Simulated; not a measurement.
# Scatterers in a linear C chain, part 4 of 5

Wanted: T(E), conductance and thermopower of the chain with each of a few defects.

DFT PBE, plane waves, PAW; relaxation of a chain's period (the session's first sound run).

So far, conductance of the junction (G₀): step 5 (transmission between the leads, 20 atoms, spin none) 1.84; step 7 (transmission, 16 atoms, spin none) 1.99.

### Step 9. Relaxation of the scattering region, 17 atoms, spin collinear, defect N placed at the side, top site

This step: DFT PBE, plane waves, PAW; relaxation of a junction in a chain, ends held.

System of this step: linear C chain, N placed at the side, top site. The cell holds 17 atoms: 16 C and 1 N. Its edges and angles: a = 7.500 Å, b = 7.500 Å, c = 20.520 Å, α = 90.0°, β = 90.0°, γ = 90.0°. Regions: held atoms, 7 atoms (7 C); free atoms, 10 atoms (9 C and 1 N). Vacuum lies along a and b. The structure's axis is c.

10 atoms at the defect are free to relax, while 7 stay where the perfect chain has them, so that the ends still repeat as a lead.

File input.yaml:

```yaml
crystal:
  lattice:
    - [7.5, 0.0, 0.0]
    - [0.0, 7.5, 0.0]
    - [0.0, 0.0, 20.5202488107]
  atoms:
    - { symbol: C, position: [0.5, 0.5, 0.0] }
    - { symbol: C, position: [0.5, 0.5, 0.0625] }
    - { symbol: C, position: [0.5, 0.5, 0.125] }
    - { symbol: C, position: [0.5, 0.5, 0.1875] }
    - { symbol: C, position: [0.5, 0.5, 0.25] }
    - { symbol: C, position: [0.5, 0.5, 0.3125] }
    - { symbol: C, position: [0.5, 0.5, 0.375] }
    - { symbol: C, position: [0.5, 0.5, 0.4375] }
    - { symbol: C, position: [0.5, 0.5, 0.5] }
    - { symbol: C, position: [0.5, 0.5, 0.5625] }
    - { symbol: C, position: [0.5, 0.5, 0.625] }
    - { symbol: C, position: [0.5, 0.5, 0.6875] }
    - { symbol: C, position: [0.5, 0.5, 0.75] }
    - { symbol: C, position: [0.5, 0.5, 0.8125] }
    - { symbol: C, position: [0.5, 0.5, 0.875] }
    - { symbol: C, position: [0.5, 0.5, 0.9375] }
    - { symbol: "N", position: [0.5, 0.69012, 0.5], spin: 0.3 }
magnetization:
  spin_polarized: true
kpoints:
  mp_grid: { grid: [1, 1, 3] }
scf:
  occupations: { method: fermi_dirac, width: 0.05 }
hamiltonian:
  xc: pbe
relax:
  constraints: [{ sites: [0, 1, 2, 3, 13, 14, 15] }]
  f_tol: 0.03
  max_steps: 40
```

Run with:

```sh
dft run input.yaml --threads 4 --pin off --max-ram 8192MiB --backend cpu --events-out ev --progress --plain --runs-dir out
```

Numbers of over 12 decimals in the logs are rounded to 6 here.

What it wrote:

```text
[...]
Crystal: 17 atoms, lattice volume = 1154.264 Å³
Basis set: ecut = 420 eV, 22613 PW (Γ), exchange–correlation on 108×108×288 points (8 copies of the dense FFT grid, shifted against one another)
Bands: 52, of which v1, the nominal top of the filled ones, is band 35 counted from 1 (34 counted from 0)
Symmetry: 4 space group operations
[...]
k-points: 2 of 3
[...]
Starting moments: Σ|m| = 0.3 μB on 1 of 17 sites
[...]
SCF iter   1: F=—  HF=-4391.080406 eV  |F-HF|=—  |Δ(HF+E_count)|=         —  Δρ=2.63e-2 (↑2.63e-2 ↓2.63e-2)  dr2=3.50e1  dr2_m=1.11e-2  M=0.249 μB ∫|m|=0.358 μB  β_m=0.30  ethr=3.10e-3  ⟨swp⟩=8.5  Hψ=1143  notcnv=0  defer=15
[...]
spin=Collinear: Resta preconditioning applied to the charge; magnetization (m = ρ↑ − ρ↓) channel mixes plain (no charge-response kernel on spin).
SCF iter   2: F=—  HF=-4385.742791 eV  |F-HF|=—  |Δ(HF+E_count)|=    5.34e0  Δρ=2.30e-2 (↑2.12e-2 ↓2.30e-2)  dr2=5.04e1  dr2_m=2.04e-2  M=0.139 μB ∫|m|=0.176 μB  β_m=0.30  ethr=3.10e-3  ⟨swp⟩=3.0  Hψ=415  notcnv=0  defer=42
[...]
SCF iter  23: F=-4378.754846 eV  HF=-4378.754847 eV  |F-HF|=2.19e-7  |Δ(HF+E_count)|=   5.72e-7  Δρ=4.17e-6 (↑4.17e-6 ↓3.76e-6)  dr2=3.64e-7  dr2_m=1.53e-7  M=0.965 μB ∫|m|=1.801 μB  ethr=2.51e-9  ⟨swp⟩=3.0  Hψ=486  notcnv=0
SCF 1 converged in 23 iterations: F = -4378.754846 eV  dr2 = 3.64e-7
[...]
relax step   1: F+E_penalty+E_count = -4378.75484641 eV  Δ(F+E_penalty+E_count) = +0.000e0 eV  max|allowed force component| = 4.663e0 eV/Å  Δτ_max = 0.0000 Å  (23 SCF iters, dr2 threshold 2.25e-5 eV, accepted)
[...]
Starting moments: Σ|m| = 0.3 μB on 1 of 17 sites; this step starts from the density that it was given
[...]
SCF iter  13: F=-4379.035011 eV  HF=-4379.035020 eV  |F-HF|=8.27e-6  |Δ(HF+E_count)|=   5.45e-6  Δρ=1.04e-5 (↑8.00e-6 ↓1.04e-5)  dr2=9.14e-6  dr2_m=4.55e-7  M=0.978 μB ∫|m|=1.869 μB  ethr=6.92e-10  ⟨swp⟩=1.0  Hψ=648  notcnv=0
SCF 2 converged in 13 iterations: F = -4379.035011 eV  dr2 = 9.14e-6
[...]
relax step   2: F+E_penalty+E_count = -4379.03501130 eV  Δ(F+E_penalty+E_count) = -2.802e-1 eV  max|allowed force component| = 3.238e0 eV/Å  Δτ_max = 0.0585 Å  (13 SCF iters, dr2 threshold 1.00e-4 eV, accepted)
[...]
SCF iter  17: F=-4379.290904 eV  HF=-4379.290904 eV  |F-HF|=1.91e-8  |Δ(HF+E_count)|=   4.17e-6  Δρ=8.04e-6 (↑7.15e-6 ↓8.04e-6)  dr2=6.40e-7  dr2_m=5.48e-7  M=0.967 μB ∫|m|=2.011 μB  ethr=3.22e-9  ⟨swp⟩=1.0  Hψ=575  notcnv=0
SCF 3 converged in 17 iterations: F = -4379.290904 eV  dr2 = 6.40e-7
relax step   3: F+E_penalty+E_count = -4379.29090376 eV  Δ(F+E_penalty+E_count) = -2.559e-1 eV  max|allowed force component| = 3.035e0 eV/Å  Δτ_max = 0.1923 Å  (17 SCF iters, dr2 threshold 1.00e-4 eV, accepted)
[... from here on, the SCF cycles and remarks between the steps are left out ...]
relax step   4: F+E_penalty+E_count = -4379.58246567 eV  Δ(F+E_penalty+E_count) = -2.916e-1 eV  max|allowed force component| = 2.765e0 eV/Å  Δτ_max = 0.1904 Å  (16 SCF iters, dr2 threshold 1.00e-4 eV, accepted)
relax step   5: F+E_penalty+E_count = -4379.96286123 eV  Δ(F+E_penalty+E_count) = -3.804e-1 eV  max|allowed force component| = 2.186e0 eV/Å  Δτ_max = 0.1948 Å  (16 SCF iters, dr2 threshold 1.00e-4 eV, accepted)
relax step   6: F+E_penalty+E_count = -4380.32373305 eV  Δ(F+E_penalty+E_count) = -3.609e-1 eV  max|allowed force component| = 1.148e0 eV/Å  Δτ_max = 0.1914 Å  (12 SCF iters, dr2 threshold 1.00e-4 eV, accepted)
relax step   7: F+E_penalty+E_count = -4380.38687807 eV  Δ(F+E_penalty+E_count) = -6.315e-2 eV  max|allowed force component| = 4.587e-1 eV/Å  Δτ_max = 0.1110 Å  (10 SCF iters, dr2 threshold 1.00e-4 eV, accepted)
relax step   8: F+E_penalty+E_count = -4380.40056884 eV  Δ(F+E_penalty+E_count) = -1.369e-2 eV  max|allowed force component| = 1.755e-1 eV/Å  Δτ_max = 0.1239 Å  (10 SCF iters, dr2 threshold 3.36e-5 eV, accepted)
relax step   9: F+E_penalty+E_count = -4380.40407478 eV  Δ(F+E_penalty+E_count) = -3.506e-3 eV  max|allowed force component| = 3.105e-1 eV/Å  Δτ_max = 0.0451 Å  (11 SCF iters, dr2 threshold 4.51e-6 eV, accepted)
relax step  10: F+E_penalty+E_count = -4380.40529598 eV  Δ(F+E_penalty+E_count) = -1.221e-3 eV  max|allowed force component| = 5.509e-2 eV/Å  Δτ_max = 0.0202 Å  (9 SCF iters, dr2 threshold 1.41e-5 eV, accepted)
SCF iter   1: F=—  HF=-4380.406078 eV  |F-HF|=—  |Δ(HF+E_count)|=         —  Δρ=2.88e-4 (↑2.88e-4 ↓2.46e-4)  dr2=1.47e-3  dr2_m=1.22e-4  M=0.981 μB ∫|m|=3.578 μB  β_m=0.30  ethr=2.33e-5  ⟨swp⟩=2.2  Hψ=447  notcnv=0  defer=42
[...]
SCF iter  10: F=-4380.405449 eV  HF=-4380.405449 eV  |F-HF|=6.67e-10  |Δ(HF+E_count)|=   5.93e-9  Δρ=4.66e-7 (↑4.42e-7 ↓4.66e-7)  dr2=1.39e-9  dr2_m=1.95e-9  M=0.981 μB ∫|m|=3.577 μB  ethr=3.28e-11  ⟨swp⟩=2.0  Hψ=591  notcnv=0
SCF 11 converged in 10 iterations: F = -4380.405449 eV  dr2 = 1.39e-9
relax step  11: F+E_penalty+E_count = -4380.40544874 eV  Δ(F+E_penalty+E_count) = -1.528e-4 eV  max|allowed force component| = 2.298e-2 eV/Å  Δτ_max = 0.0069 Å  (10 SCF iters, accepted)
SCF converged after 10 iterations
Magnetization: 0.9811 μB (34.9906 up, 34.0094 down)
Absolute magnetization: 3.5823 μB (∫|ρ↑−ρ↓|, with the PAW one-centre terms)
[...]
Per-site moments (μB) at R_I (Å): [(-0.047590, 0.529038), (0.097809, 0.529038), (-0.046451, 0.529038), (0.101177, 0.529038), (-0.042139, 0.521138), (0.092097, 0.521138), (-0.036978, 0.514555), (0.070194, 0.514555), (-0.00209371, 0.529317), (0.070194, 0.514555), (-0.036978, 0.514555), (0.092097, 0.521138), (-0.042139, 0.521138), (0.101177, 0.529038), (-0.046451, 0.529038), (0.097809, 0.529038), (-0.214642, 0.529317)]
Free energy (F): -4380.405449 eV
[...]
Internal energy: -4380.399871 eV  (E = F + TS)
E sigma→0 (E₀):  -4380.402660 eV
Entropy (-TS):   -0.005578 eV (-0.328 meV/atom)
Fermi energy:    -3.848871 eV
[...]
--- Forces (eV/Å), atoms counted from 1 ---
  atom   1  C      0.00000000     0.00263083     0.00000000
  atom   2  C      0.00000000    -0.01306597    -0.52620184
  atom   3  C      0.00000000    -0.03414867     1.16920277
  atom   4  C      0.00000000     0.04314512    -0.46397745
  atom   5  C      0.00000000     0.00448181    -0.00938885
  atom   6  C      0.00000000    -0.00442495    -0.00736210
  atom   7  C      0.00000000    -0.00393655    -0.01563852
  atom   8  C      0.00000000     0.00837101     0.02297840
  atom   9  C      0.00000000    -0.01060085     0.00000000
  atom  10  C     -0.00000000     0.00837101    -0.02297840
  atom  11  C      0.00000000    -0.00393655     0.01563852
  atom  12  C      0.00000000    -0.00442495     0.00736210
  atom  13  C      0.00000000     0.00448181     0.00938885
  atom  14  C      0.00000000     0.04314512     0.46397745
  atom  15  C      0.00000000    -0.03414867    -1.16920277
  atom  16  C      0.00000000    -0.01306597     0.52620184
  atom  17  N      0.00000000     0.00713968     0.00000000
  max |Σ_I F_I| component: 1.33e-5 eV/Å
--- Relaxed structure (11 steps of the walk, 11 accepted, 0 SCFs on fresh bases) ---
  F+E_penalty+E_count = -4380.40544874 eV   max|allowed force component| = 2.298e-2 eV/Å
  atoms:
    - { symbol: C, position: [0.5, 0.5, 0.0] }
    - { symbol: C, position: [0.5, 0.5, 0.0625] }
    - { symbol: C, position: [0.5, 0.5, 0.125] }
    - { symbol: C, position: [0.5, 0.5, 0.1875] }
    - { symbol: C, position: [0.5, 0.506506, 0.251006] }
    - { symbol: C, position: [0.5, 0.517853, 0.312433] }
    - { symbol: C, position: [0.5, 0.538838, 0.376348] }
    - { symbol: C, position: [0.5, 0.556413, 0.436797] }
    - { symbol: C, position: [0.5, 0.636263, 0.5] }
    - { symbol: C, position: [0.5, 0.556413, 0.563203] }
    - { symbol: C, position: [0.5, 0.538838, 0.623652] }
    - { symbol: C, position: [0.5, 0.517853, 0.687567] }
    - { symbol: C, position: [0.5, 0.506506, 0.748994] }
    - { symbol: C, position: [0.5, 0.5, 0.812500] }
    - { symbol: C, position: [0.5, 0.5, 0.875] }
    - { symbol: C, position: [0.5, 0.5, 0.937500] }
    - { symbol: N, position: [0.5, 0.807356, 0.5] }
```

Elapsed: 2.3 min, on 4 threads of Arm Neoverse V1, shared host; peak memory 1.5 GiB; 7.3 min of CPU time.

Relaxation path:

| step | energy less that of the first step (eV) | largest force component (eV/Å) |
| --- | --- | --- |
| 1 | 0.0000 | 4.6629 |
| 2 | -0.2802 | 3.2378 |
| 3 | -0.5361 | 3.0350 |
| 4 | -0.8276 | 2.7654 |
| 5 | -1.2080 | 2.1860 |
| 6 | -1.5689 | 1.1483 |
| 7 | -1.6320 | 0.4587 |
| 8 | -1.6457 | 0.1755 |
| 9 | -1.6492 | 0.3105 |
| 10 | -1.6505 | 0.0551 |
| 11 | -1.6506 | 0.0230 |

Forces are held to the 4 operations that the run works with; a distortion that breaks them can't arise in this run.

The atoms that moved most (Å):

| atom | dx | dy | dz | length |
| --- | --- | --- | --- | --- |
| C9 | 0.000 | 1.022 | 0.000 | 1.022 |
| N17 | 0.000 | 0.879 | 0.000 | 0.879 |
| C10 | 0.000 | 0.423 | 0.014 | 0.423 |
| C8 | 0.000 | 0.423 | -0.014 | 0.423 |
| C7 | 0.000 | 0.291 | 0.028 | 0.293 |
| C11 | 0.000 | 0.291 | -0.028 | 0.293 |
| C12 | 0.000 | 0.134 | 0.001 | 0.134 |
| C6 | 0.000 | 0.134 | -0.001 | 0.134 |

The relaxed structure:

```
C N
1.0
     7.50000    0.00000    0.00000
     0.00000    7.50000    0.00000
     0.00000    0.00000   20.52025
C N
16 1
Direct
  0.50000 0.50000 0.00000
  0.50000 0.50000 0.06250
  0.50000 0.50000 0.12500
  0.50000 0.50000 0.18750
  0.50000 0.50651 0.25101
  0.50000 0.51785 0.31243
  0.50000 0.53884 0.37635
  0.50000 0.55641 0.43680
  0.50000 0.63626 0.50000
  0.50000 0.55641 0.56320
  0.50000 0.53884 0.62365
  0.50000 0.51785 0.68757
  0.50000 0.50651 0.74899
  0.50000 0.50000 0.81250
  0.50000 0.50000 0.87500
  0.50000 0.50000 0.93750
  0.50000 0.80736 0.50000
```

Numbers from this step:

| Item | Value |
| --- | --- |
| energy at zero smearing | -4380.4027 eV |
| total moment | 0.9811 μB |
| absolute moment | 3.582 μB |

Site moment by atom:

| atom | site moment (μB) |
| --- | --- |
| C1 | -0.048 |
| C2 | 0.098 |
| C3 | -0.046 |
| C4 | 0.101 |
| C5 | -0.042 |
| C6 | 0.092 |
| C7 | -0.037 |
| C8 | 0.070 |
| C9 | -0.002 |
| C10 | 0.070 |
| C11 | -0.037 |
| C12 | 0.092 |
| C13 | -0.042 |
| C14 | 0.101 |
| C15 | -0.046 |
| C16 | 0.098 |
| N17 | -0.215 |

The largest force component on a free atom ends at 0.023 eV/Å, under the limit of 0.03. N ends nearest to C at 1.28 Å; its sphere holds -0.21 μB. 1 atom of the wire itself, hydrogen apart, moved by over 0.45 Å, up to 1.02 Å.

(Part 4 of 5 ends here.)

[Logs are printed without paths, hosts, clocks, repeated set-up lines and the standing remarks that a program may print on its own settings, such as how far it seeks lower states.]

[Hosts, paths, dates, database ids (printed as entryN), source tags and the programs' standing remarks are cut or masked in the printed files.]
